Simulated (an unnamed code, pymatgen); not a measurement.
# Indexing a powder pattern

The list is the powder pattern of one crystalline phase, taken with neutrons of λ = 1.594 Å. Its formula is ZnSn2P2.

Simulated with pymatgen: kinematic powder neutron diffraction, constant wavelength, bound coherent scattering lengths of natural elements, Lorentz factor 1/(sin² θ cos θ), nuclear scattering alone; no thermal factor. Listed are lines of intensity 1 or more between 0° and 110°, the first 28.

| 2θ (°) | I |
| --- | --- |
| 21.035 | 2.4 |
| 24.033 | 3.0 |
| 24.930 | 23.3 |
| 34.247 | 100.0 |
| 34.902 | 26.7 |
| 40.538 | 1.4 |
| 41.668 | 38.4 |
| 42.824 | 34.1 |
| 49.214 | 52.6 |
| 51.149 | 11.1 |
| 54.996 | 48.1 |
| 55.490 | 1.3 |
| 55.940 | 21.8 |
| 57.275 | 3.5 |
| 61.747 | 20.3 |
| 63.005 | 32.1 |
| 66.406 | 18.1 |
| 68.018 | 1.4 |
| 72.153 | 29.6 |
| 73.708 | 26.0 |
| 76.887 | 30.0 |
| 77.684 | 13.8 |
| 78.409 | 2.3 |
| 78.823 | 4.5 |
| 82.351 | 50.8 |
| 82.726 | 7.0 |
| 85.714 | 35.9 |
| 86.934 | 26.5 |

Q: What are the crystal system, the lattice parameters and the possible space groups?

A cell with tetragonal axes accounts for every line: 1/d² = (h² + k²)/a² + l²/c². Least squares over the listed lines gives 1/a² = 0.034119 and 1/c² = 0.018336 Å⁻².

```
2θ (°)  1/d² obs  hkl  1/d² calc
21.035   0.05245  101    0.05245
24.033   0.06824  110    0.06824
24.930   0.07334  002    0.07334
34.247   0.13648  200    0.13648
34.902   0.14158  112    0.14158
40.538   0.18893  211    0.18893
41.668   0.19914  103    0.19914
42.824   0.20982  202    0.20982
49.214   0.27295  220    0.27295
51.149   0.29337  004    0.29337
54.996   0.33561  213    0.33561
55.490   0.34119  310    0.34119
55.940   0.34629  222    0.34629
57.275   0.36161  114    0.36161
```

(The table shows the first 14 lines; the rest index alike.) Cell: a = 5.4138 Å, c = 7.3850 Å; volume 216.5 Å³.

All indices obey h+k+l=2n, so the lattice is body-centred (I). The space group sets no further condition on zones or rows. Absences alone leave I4, I-4, I4/m, I422, I4mm, I-4m2, I-42m and I4/mmm; intensities must choose among them.

In the model, 2 formula units of ZnSn2P2 fill the cell, 21.6 Å³ a site, density 5.60 g/cm³.

The structure behind the pattern is ZnSn2P2 in I4/mmm (no. 139):

| site | atom | x | y | z |
| --- | --- | --- | --- | --- |
| 4d | Sn | 1/2 | 0 | 1/4 |
| 2a | Zn | 0 | 0 | 0 |
| 4e | P | 0 | 0 | 0.3089 |

A made-up structure: cell and coordinates come from a PBEsol relaxation of a made-up starting structure.

What the underlying runs cost (ZnSn2P2), all on 4 threads of Arm Neoverse V2, shared host:

| program | run | level | atoms | k-mesh | cutoff | wall time |
| --- | --- | --- | --- | --- | --- | --- |
| pymatgen | neutron powder pattern | – | – | – | – | 1.2 s |
| unnamed code | cell relaxation | PBEsol | 5 | 9×9×9 | 420 eV | 80 s |

[Logs are printed without paths, hosts, clocks, repeated set-up lines and the standing remarks that a program may print on its own settings, such as how far it seeks lower states.]

[A formula made up here can match a known compound.]
